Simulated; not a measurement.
# C on Ru(0001): change of the work function, part 2 of 4

How does C on the fcc site change the work function of Ru(0001) as the layer fills?

Plane-wave DFT, PBE, built-in PAW (set soft_1); PAW set soft_1.

So far, work function, upper face (eV): step 2 (the clean slab) 5.05.

### Step 3. Adsorbate added, k-mesh 4×4×1, coverage 0.111 ML

System of this step: C/Ru(0001). The cell holds 37 atoms: 36 Ru and 1 C. Cell: a = 8.100 Å, b = 8.100 Å, c = 26.054 Å, α = 90.0°, β = 90.0°, γ = 60.0°. Vacuum lies along c.

The clean slab as it ended is repeated in the plane and the adsorbate is set on one face; the cell's size fixes the coverage, and the k-mesh shrinks with it to keep the sampling density about even. Adsorbate and upper layers relax, since the dipole depends on the height.

input.yaml reads:

```yaml
crystal:
  lattice:
    - [8.1, 0.0, 0.0]
    - [4.05, 7.0148057706, 0.0]
    - [0.0, 0.0, 26.0541395351]
  atoms:
    - { symbol: Ru, position: [0.2222222222, 0.2222222222, 0.3454345513] }
    - { symbol: Ru, position: [0.0, 0.0, 0.4275098007] }
    - { symbol: Ru, position: [0.2222222222, 0.2222222222, 0.5103241057] }
    - { symbol: Ru, position: [0.0, 0.0, 0.5903574711] }
    - { symbol: Ru, position: [0.2222222222, 0.5555555556, 0.3454345513] }
    - { symbol: Ru, position: [0.0, 0.3333333333, 0.4275098007] }
    - { symbol: Ru, position: [0.2222222222, 0.5555555556, 0.5103241057] }
    - { symbol: Ru, position: [0.0, 0.3333333333, 0.5903574711] }
    - { symbol: Ru, position: [0.2222222222, 0.8888888889, 0.3454345513] }
    - { symbol: Ru, position: [0.0, 0.6666666667, 0.4275098007] }
    - { symbol: Ru, position: [0.2222222222, 0.8888888889, 0.5103241057] }
    - { symbol: Ru, position: [0.0, 0.6666666667, 0.5903574711] }
    - { symbol: Ru, position: [0.5555555556, 0.2222222222, 0.3454345513] }
    - { symbol: Ru, position: [0.3333333333, 0.0, 0.4275098007] }
    - { symbol: Ru, position: [0.5555555556, 0.2222222222, 0.5103241057] }
    - { symbol: Ru, position: [0.3333333333, 0.0, 0.5903574711] }
    - { symbol: Ru, position: [0.5555555556, 0.5555555556, 0.3454345513] }
    - { symbol: Ru, position: [0.3333333333, 0.3333333333, 0.4275098007] }
    - { symbol: Ru, position: [0.5555555556, 0.5555555556, 0.5103241057] }
    - { symbol: Ru, position: [0.3333333333, 0.3333333333, 0.5903574711] }
    - { symbol: Ru, position: [0.5555555556, 0.8888888889, 0.3454345513] }
    - { symbol: Ru, position: [0.3333333333, 0.6666666667, 0.4275098007] }
    - { symbol: Ru, position: [0.5555555556, 0.8888888889, 0.5103241057] }
    - { symbol: Ru, position: [0.3333333333, 0.6666666667, 0.5903574711] }
    - { symbol: Ru, position: [0.8888888889, 0.2222222222, 0.3454345513] }
    - { symbol: Ru, position: [0.6666666667, 0.0, 0.4275098007] }
    - { symbol: Ru, position: [0.8888888889, 0.2222222222, 0.5103241057] }
    - { symbol: Ru, position: [0.6666666667, 0.0, 0.5903574711] }
    - { symbol: Ru, position: [0.8888888889, 0.5555555556, 0.3454345513] }
    - { symbol: Ru, position: [0.6666666667, 0.3333333333, 0.4275098007] }
    - { symbol: Ru, position: [0.8888888889, 0.5555555556, 0.5103241057] }
    - { symbol: Ru, position: [0.6666666667, 0.3333333333, 0.5903574711] }
    - { symbol: Ru, position: [0.8888888889, 0.8888888889, 0.3454345513] }
    - { symbol: Ru, position: [0.6666666667, 0.6666666667, 0.4275098007] }
    - { symbol: Ru, position: [0.8888888889, 0.8888888889, 0.5103241057] }
    - { symbol: Ru, position: [0.6666666667, 0.6666666667, 0.5903574711] }
    - { symbol: C, position: [0.1111111111, 0.1111111111, 0.6545654487] }
kpoints:
  mp_grid: { grid: [4, 4, 1] }
hamiltonian:
  xc: pbe
  pseudopotentials: { kind: paw, paw: { folder: soft_1 } }
scf:
  occupations: { method: fermi_dirac, width: 0.1 }
  convergence: { dr2_threshold: 1.0e-08 }
efield:
  axis: 3
  dipole_correction: true
  ramp_position: 0.97
  ramp_width: 0.06
relax:
  f_tol: 0.02
  max_steps: 60
  constraints:
    - { sites: [0, 1, 4, 5, 8, 9, 12, 13, 16, 17, 20, 21, 24, 25, 28, 29, 32, 33] }
output:
  write_potential: true
  write_density: true
  volumetric_format: npy
```

Run with:

```sh
$ dft run input.yaml --threads 4 --pin off --max-ram 16384MiB --backend cpu --events-out ev --progress --plain --runs-dir out
```

Numbers of over 12 decimals in the logs are rounded to 6 here.

Log:

```text
[...]
Crystal: 37 atoms, lattice volume = 1480.394 Å³
Basis set: ecut = 420 eV, 29013 PW (Γ), exchange–correlation on 120×120×360 points (8 copies of the dense FFT grid, shifted against one another)
Bands: 348, of which v1, the nominal top of the filled ones, is band 290 counted from 1 (289 counted from 0)
Symmetry: 6 space group operations
[...]
k-points: 4 of 16 (time reversal used)
[...]
SCF iter   1: F=—  HF=-211888.539492 eV  |F-HF|=—  |Δ(HF+E_count)|=         —  Δρ=7.01e-2  dr2=1.01e2  ethr=3.10e-3  p=-0.000 e·Å  D=-2.27e-7 V/Å  ΔV_dip=0.00 eV  dr2_dipole=4.06e0  V_vac-E_F(+/−)=5.93/5.93 eV  ⟨swp⟩=8.5  Hψ=5969  notcnv=0
[...]
SCF iter  12: F=-211864.580672 eV  HF=-211864.580672 eV  |F-HF|=5.35e-8  |Δ(HF+E_count)|=   2.35e-8  Δρ=5.01e-7  dr2=4.43e-9  ethr=1.72e-12  p=-0.138 e·Å  D=-1.69e-2 V/Å  ΔV_dip=0.44 eV  dr2_dipole=1.90e-11  V_vac-E_F(+/−)=5.50/5.06 eV  ⟨swp⟩=10.0  Hψ=10181  notcnv=0
SCF 1 converged in 12 iterations: F = -211864.580672 eV  dr2 = 4.43e-9
[...]
relax step   1: F+E_penalty+E_count = -211864.58067198 eV  Δ(F+E_penalty+E_count) = +0.000e0 eV  max|allowed force component| = 4.343e0 eV/Å  Δτ_max = 0.0000 Å  (12 SCF iters, accepted)
[...]
SCF iter   1: F=—  HF=-211865.901665 eV  |F-HF|=—  |Δ(HF+E_count)|=         —  Δρ=5.37e-3  dr2=8.76e-1  ethr=1.29e-4  p=-0.138 e·Å  D=-1.69e-2 V/Å  ΔV_dip=0.44 eV  dr2_dipole=7.39e-2  V_vac-E_F(+/−)=5.51/5.07 eV  ⟨swp⟩=2.0  Hψ=4901  notcnv=0  defer=5
[...]
eigensolver tolerance schedule calibrated: the retry pair's looser diagonalisation under-reported the residual by θ = 0.15 (0.11/decade); ethr = c·dr2/N_el runs at the constant in force after the calibration composes with the one it found (an armed cap, an earlier calibration), c = 8.6e-2
[...]
SCF iter   2: F=—  HF=-211865.864983 eV  |F-HF|=—  |Δ(HF+E_count)|=   3.67e-2  Δρ=4.03e-3  dr2=4.64e-1  ethr=1.29e-4  p=-0.109 e·Å  D=-1.33e-2 V/Å  ΔV_dip=0.35 eV  dr2_dipole=1.55e-2  V_vac-E_F(+/−)=5.40/5.06 eV  ⟨swp⟩=3.5  Hψ=3402  notcnv=0  defer=5
[...]
SCF iter  10: F=-211865.793113 eV  HF=-211865.793112 eV  |F-HF|=1.17e-7  |Δ(HF+E_count)|=   2.43e-7  Δρ=5.32e-7  dr2=6.20e-9  ethr=1.49e-12  p=-0.101 e·Å  D=-1.23e-2 V/Å  ΔV_dip=0.32 eV  dr2_dipole=2.72e-10  V_vac-E_F(+/−)=5.38/5.06 eV  ⟨swp⟩=10.2  Hψ=9568  notcnv=0
SCF 2 converged in 10 iterations: F = -211865.793113 eV  dr2 = 6.20e-9
[...]
relax step   2: F+E_penalty+E_count = -211865.79311251 eV  Δ(F+E_penalty+E_count) = -1.212e0 eV  max|allowed force component| = 3.108e0 eV/Å  Δτ_max = 0.1993 Å  (10 SCF iters, accepted)
SCF iter   1: F=—  HF=-211866.338021 eV  |F-HF|=—  |Δ(HF+E_count)|=         —  Δρ=4.17e-3  dr2=4.41e-1  ethr=1.20e-3  p=-0.101 e·Å  D=-1.23e-2 V/Å  ΔV_dip=0.32 eV  dr2_dipole=3.08e-2  V_vac-E_F(+/−)=5.38/5.06 eV  ⟨swp⟩=5.0  Hψ=3486  notcnv=0  defer=5
[...]
SCF iter  10: F=-211866.266099 eV  HF=-211866.266098 eV  |F-HF|=6.07e-8  |Δ(HF+E_count)|=   1.23e-7  Δρ=4.11e-7  dr2=3.87e-9  ethr=1.72e-12  p=-0.061 e·Å  D=-7.46e-3 V/Å  ΔV_dip=0.19 eV  dr2_dipole=2.12e-11  V_vac-E_F(+/−)=5.26/5.07 eV  ⟨swp⟩=9.8  Hψ=9498  notcnv=0
SCF 3 converged in 10 iterations: F = -211866.266099 eV  dr2 = 3.87e-9
[...]
relax step   3: F+E_penalty+E_count = -211866.26609850 eV  Δ(F+E_penalty+E_count) = -4.730e-1 eV  max|allowed force component| = 7.394e-1 eV/Å  Δτ_max = 0.1949 Å  (10 SCF iters, accepted)
[...]
relax step   4: F+E_penalty+E_count = -211866.35875119 eV  Δ(F+E_penalty+E_count) = -9.265e-2 eV  max|allowed force component| = 1.397e-1 eV/Å  Δτ_max = 0.1373 Å  (9 SCF iters, accepted)
[...]
relax step   5: F+E_penalty+E_count = -211866.36327370 eV  Δ(F+E_penalty+E_count) = -4.523e-3 eV  max|allowed force component| = 2.659e-2 eV/Å  Δτ_max = 0.0222 Å  (9 SCF iters, accepted)
SCF iter   1: F=—  HF=-211866.362597 eV  |F-HF|=—  |Δ(HF+E_count)|=         —  Δρ=3.35e-4  dr2=7.96e-3  ethr=1.16e-5  p=-0.045 e·Å  D=-5.46e-3 V/Å  ΔV_dip=0.14 eV  dr2_dipole=1.97e-3  V_vac-E_F(+/−)=5.22/5.08 eV  ⟨swp⟩=2.0  Hψ=2446  notcnv=0  defer=6
[...]
SCF iter   7: F=-211866.363885 eV  HF=-211866.363885 eV  |F-HF|=3.34e-8  |Δ(HF+E_count)|=   3.16e-7  Δρ=5.71e-7  dr2=6.64e-9  ethr=1.72e-12  p=-0.045 e·Å  D=-5.45e-3 V/Å  ΔV_dip=0.14 eV  dr2_dipole=1.09e-9  V_vac-E_F(+/−)=5.22/5.08 eV  ⟨swp⟩=10.0  Hψ=10026  notcnv=0
SCF 6 converged in 7 iterations: F = -211866.363885 eV  dr2 = 6.64e-9
relax step   6: F+E_penalty+E_count = -211866.36388521 eV  Δ(F+E_penalty+E_count) = -6.115e-4 eV  max|allowed force component| = 3.078e-3 eV/Å  Δτ_max = 0.0053 Å  (7 SCF iters, accepted)
NSCF: frozen V_eff on 4 k-points
[...]
SCF converged after 7 iterations
Free energy (F): -211866.363885 eV
[...]
Internal energy: -211865.007358 eV  (E = F + TS)
E sigma→0 (E₀):  -211865.685622 eV
Entropy (-TS):   -1.356527 eV (-36.663 meV/atom)
Fermi energy:    4.374108 eV
Dipole field:    D = -0.005463 V/Å  (p = -0.044695 e·Å, saw-weighted, corrected)
Work function:   Φ+ = 5.2196 eV   Φ− = 5.0773 eV
[...]
--- Forces (eV/Å), atoms counted from 1 ---
  atom   1  Ru    -0.03733954    -0.02155799     0.45518339
  atom   2  Ru     0.04281498     0.02471924    -0.32741679
  atom   3  Ru    -0.00071589    -0.00041332    -0.00134242
  atom   4  Ru     0.00194212     0.00112128     0.00014173
  atom   5  Ru    -0.07424569     0.04286577     0.58209311
  atom   6  Ru    -0.00000000    -0.04943848    -0.32741679
  atom   7  Ru    -0.00066794     0.00038563     0.00058649
  atom   8  Ru    -0.00000000    -0.00224257     0.00014173
  atom   9  Ru     0.00000000     0.04311599     0.45518339
  atom  10  Ru     0.15041709    -0.08684335    -0.68059437
  atom  11  Ru     0.00000000     0.00082664    -0.00134242
  atom  12  Ru    -0.00142437     0.00082236     0.00014195
  atom  13  Ru     0.00000000    -0.08573154     0.58209311
  atom  14  Ru    -0.04281498     0.02471924    -0.32741679
  atom  15  Ru     0.00000000    -0.00077127     0.00058649
  atom  16  Ru    -0.00194212     0.00112128     0.00014173
  atom  17  Ru     0.07424569     0.04286577     0.58209311
  atom  18  Ru    -0.01651033    -0.00953225    -0.45777695
  atom  19  Ru     0.00066794     0.00038563     0.00058649
  atom  20  Ru     0.00266571     0.00153905    -0.00088795
  atom  21  Ru     0.02563672    -0.01480137     0.43079741
  atom  22  Ru    -0.00000000     0.01906449    -0.45777695
  atom  23  Ru    -0.00110291     0.00063676    -0.00070445
  atom  24  Ru    -0.00000000    -0.00307810    -0.00088795
  atom  25  Ru     0.03733954    -0.02155799     0.45518339
  atom  26  Ru    -0.00000000     0.17368670    -0.68059437
  atom  27  Ru     0.00071589    -0.00041332    -0.00134242
  atom  28  Ru     0.00000000    -0.00164472     0.00014195
  atom  29  Ru     0.00000000     0.02960273     0.43079741
  atom  30  Ru     0.01651033    -0.00953225    -0.45777695
  atom  31  Ru    -0.00000000    -0.00127353    -0.00070445
  atom  32  Ru    -0.00266571     0.00153905    -0.00088795
  atom  33  Ru    -0.02563672    -0.01480137     0.43079741
  atom  34  Ru    -0.15041709    -0.08684335    -0.68059437
  atom  35  Ru     0.00110291     0.00063676    -0.00070445
  atom  36  Ru     0.00142437     0.00082236     0.00014195
  atom  37  C      0.00000000    -0.00000000    -0.00057739
  max |Σ_I F_I| component: 8.61e-5 eV/Å
--- Band table (eV) ---
  k-point 0: bands = [... 286 lower, 4.5436, 4.6036, 4.6132, 4.6132, 4.7063, 4.7089, 4.7101, 4.7101, ... 54 higher]
  k-point 1: bands = [... 286 lower, 4.2858, 4.2920, 4.3229, 4.3613, 4.4455, 4.4638, 4.4892, 4.6116, ... 54 higher]
  k-point 2: bands = [... 286 lower, 4.1004, 4.1026, 4.2296, 4.3153, 4.3734, 4.4292, 4.4981, 4.5931, ... 54 higher]
  k-point 3: bands = [... 286 lower, 4.0690, 4.1440, 4.1791, 4.2481, 4.3498, 4.3677, 4.4051, 4.4654, ... 54 higher]
--- Relaxed structure (6 steps of the walk, 6 accepted, 0 SCFs on fresh bases) ---
  F+E_penalty+E_count = -211866.36388521 eV   max|allowed force component| = 3.078e-3 eV/Å
  atoms:
    - { symbol: Ru, position: [0.222222, 0.222222, 0.345435] }
    - { symbol: Ru, position: [1.1111101403313758e-11, 1.1111101403313757e-11, 0.4275098007] }
    - { symbol: Ru, position: [0.221840, 0.221840, 0.510201] }
    - { symbol: Ru, position: [-0.00458891, -0.00458891, 0.594558] }
    - { symbol: Ru, position: [0.222222, 0.555556, 0.345435] }
    - { symbol: Ru, position: [1.1111139786024182e-11, 0.333333, 0.4275098007] }
    - { symbol: Ru, position: [0.221065, 0.556134, 0.509948] }
    - { symbol: Ru, position: [-0.00458891, 0.342511, 0.594558] }
    - { symbol: Ru, position: [0.222222, 0.888889, 0.345435] }
    - { symbol: Ru, position: [-2.2222168549745902e-11, 0.666667, 0.4275098007] }
    - { symbol: Ru, position: [0.221840, 0.889653, 0.510201] }
    - { symbol: Ru, position: [0.00148706, 0.665923, 0.589734] }
    - { symbol: Ru, position: [0.555556, 0.222222, 0.345435] }
    - { symbol: Ru, position: [0.333333, 1.1111101403313757e-11, 0.4275098007] }
    - { symbol: Ru, position: [0.556134, 0.221065, 0.509948] }
    - { symbol: Ru, position: [0.342511, -0.00458891, 0.594558] }
    - { symbol: Ru, position: [0.555556, 0.555556, 0.345435] }
    - { symbol: Ru, position: [0.333333, 0.333333, 0.4275098007] }
    - { symbol: Ru, position: [0.556134, 0.556134, 0.509948] }
    - { symbol: Ru, position: [0.336293, 0.336293, 0.589877] }
    - { symbol: Ru, position: [0.555556, 0.888889, 0.345435] }
    - { symbol: Ru, position: [0.333333, 0.666667, 0.4275098007] }
    - { symbol: Ru, position: [0.556427, 0.888453, 0.509118] }
    - { symbol: Ru, position: [0.336293, 0.660748, 0.589877] }
    - { symbol: Ru, position: [0.888889, 0.222222, 0.345435] }
    - { symbol: Ru, position: [0.666667, -2.2222234688031943e-11, 0.4275098007] }
    - { symbol: Ru, position: [0.889653, 0.221840, 0.510201] }
    - { symbol: Ru, position: [0.665923, 0.00148706, 0.589734] }
    - { symbol: Ru, position: [0.888889, 0.555556, 0.345435] }
    - { symbol: Ru, position: [0.666667, 0.333333, 0.4275098007] }
    - { symbol: Ru, position: [0.888453, 0.556427, 0.509118] }
    - { symbol: Ru, position: [0.660748, 0.336293, 0.589877] }
    - { symbol: Ru, position: [0.888889, 0.888889, 0.345435] }
    - { symbol: Ru, position: [0.666667, 0.666667, 0.4275098007] }
    - { symbol: Ru, position: [0.888453, 0.888453, 0.509118] }
    - { symbol: Ru, position: [0.665923, 0.665923, 0.589734] }
    - { symbol: C, position: [0.111111, 0.111111, 0.634347] }
```

Wall time 13 min (4 threads of Arm Neoverse V1, shared host); peak memory 8.6 GiB; 38 min of CPU time.

Step by step:

```
step  energy less that of the first step (eV)  largest force component (eV/Å)
   1                                   0.0000                          4.3433
   2                                  -1.2124                          3.1075
   3                                  -1.6854                          0.7394
   4                                  -1.7781                          0.1397
   5                                  -1.7826                          0.0266
   6                                  -1.7832                          0.0031
```

Forces are held to the 6 operations that the run works with; a distortion that breaks them can't arise in this run.

The atoms that moved most (Å):

```
atom      dx      dy      dz  length
 C37   0.000   0.000  -0.527   0.527
 Ru4  -0.056  -0.032   0.109   0.127
Ru16   0.056  -0.032   0.109   0.127
 Ru8   0.000   0.064   0.109   0.127
Ru24   0.000  -0.042  -0.013   0.043
Ru32  -0.036   0.021  -0.013   0.043
Ru20   0.036   0.021  -0.013   0.043
Ru23   0.005  -0.003  -0.031   0.032
```

Final coordinates:

```
Ru C
1.0
     8.10000    0.00000    0.00000
     4.05000    7.01481    0.00000
     0.00000    0.00000   26.05414
Ru C
36 1
Direct
  0.22222 0.22222 0.34543
  0.00000 0.00000 0.42751
  0.22184 0.22184 0.51020
  0.99541 0.99541 0.59456
  0.22222 0.55556 0.34543
  0.00000 0.33333 0.42751
  0.22106 0.55613 0.50995
  0.99541 0.34251 0.59456
  0.22222 0.88889 0.34543
  0.00000 0.66667 0.42751
  0.22184 0.88965 0.51020
  0.00149 0.66592 0.58973
  0.55556 0.22222 0.34543
  0.33333 0.00000 0.42751
  0.55613 0.22106 0.50995
  0.34251 0.99541 0.59456
  0.55556 0.55556 0.34543
  0.33333 0.33333 0.42751
  0.55613 0.55613 0.50995
  0.33629 0.33629 0.58988
  0.55556 0.88889 0.34543
  0.33333 0.66667 0.42751
  0.55643 0.88845 0.50912
  0.33629 0.66075 0.58988
  0.88889 0.22222 0.34543
  0.66667 0.00000 0.42751
  0.88965 0.22184 0.51020
  0.66592 0.00149 0.58973
  0.88889 0.55556 0.34543
  0.66667 0.33333 0.42751
  0.88845 0.55643 0.50912
  0.66075 0.33629 0.58988
  0.88889 0.88889 0.34543
  0.66667 0.66667 0.42751
  0.88845 0.88845 0.50912
  0.66592 0.66592 0.58973
  0.11111 0.11111 0.63435
```

Numbers from this step:

* energy at zero smearing: -211865.6856 eV
* work function, upper face: 5.220 eV
* work function, lower face: 5.077 eV
* dipole along the normal: -0.04470 e·Å
* step between the vacuum levels: 0.1423 eV

Running mean over 2.138 Å of the planar mean; the ramp of the sawtooth is left out. The electron's electrostatic potential energy less the Fermi level by z:

z (Å), electron's electrostatic potential energy less the Fermi level (eV) and a bar from the least value:
```
      3.5        5.1 ##############################
      4.0        5.1 ##############################
      4.5        5.1 ##############################
      5.0        5.1 ##############################
      5.5        5.1 ##############################
      6.0        5.0 ##############################
      6.5        4.8 #############################
      7.0        3.9 ############################
      7.5        0.7 #######################
      8.0       -6.2 #############
      8.5      -12.2 ####
      9.0      -14.1 #
      9.5      -14.4 #
     10.0      -14.6 
     10.5      -14.7 
     11.0      -14.7 
     11.5      -14.8 
     12.0      -14.7 
     12.5      -14.7 
     13.0      -14.8 
     13.5      -14.8 
     14.0      -14.8 
     14.5      -14.8 
     15.0      -14.6 
     15.5      -14.4 #
     16.0      -12.0 ####
     16.5       -5.4 ##############
     17.0        1.0 ########################
     17.5        3.9 ############################
     18.0        4.8 #############################
     18.5        5.1 ##############################
     19.0        5.2 ##############################
     19.5        5.2 ##############################
     20.0        5.2 ##############################
     20.5        5.2 ##############################
     21.0        5.2 ##############################
     21.5        5.2 ##############################
     22.0        5.2 ##############################
     22.5        5.2 ##############################
     23.0        5.2 ##############################
```

The relaxation took 6 steps and lowered the energy by 1.8 eV; the largest force on the free atoms ends at 0.0031 eV/Å.

The covered face has 5.22 eV, +0.17 eV against the clean one; the bare back face has moved by +0.00 eV, a measure of how thin the slab is.

(Continued in part 3 of 4.)

[Logs are printed without paths, hosts, clocks, repeated set-up lines and the standing remarks that a program may print on its own settings, such as how far it seeks lower states.]

[Hosts, paths, dates, database ids (printed as entryN), source tags and the programs' standing remarks are cut or masked in the printed files.]

[Maps of the electrostatic potential energy from the program leave out the sawtooth potential of an applied field or a dipole correction, so their vacuum need not be flat; planar profiles and work functions include it.]
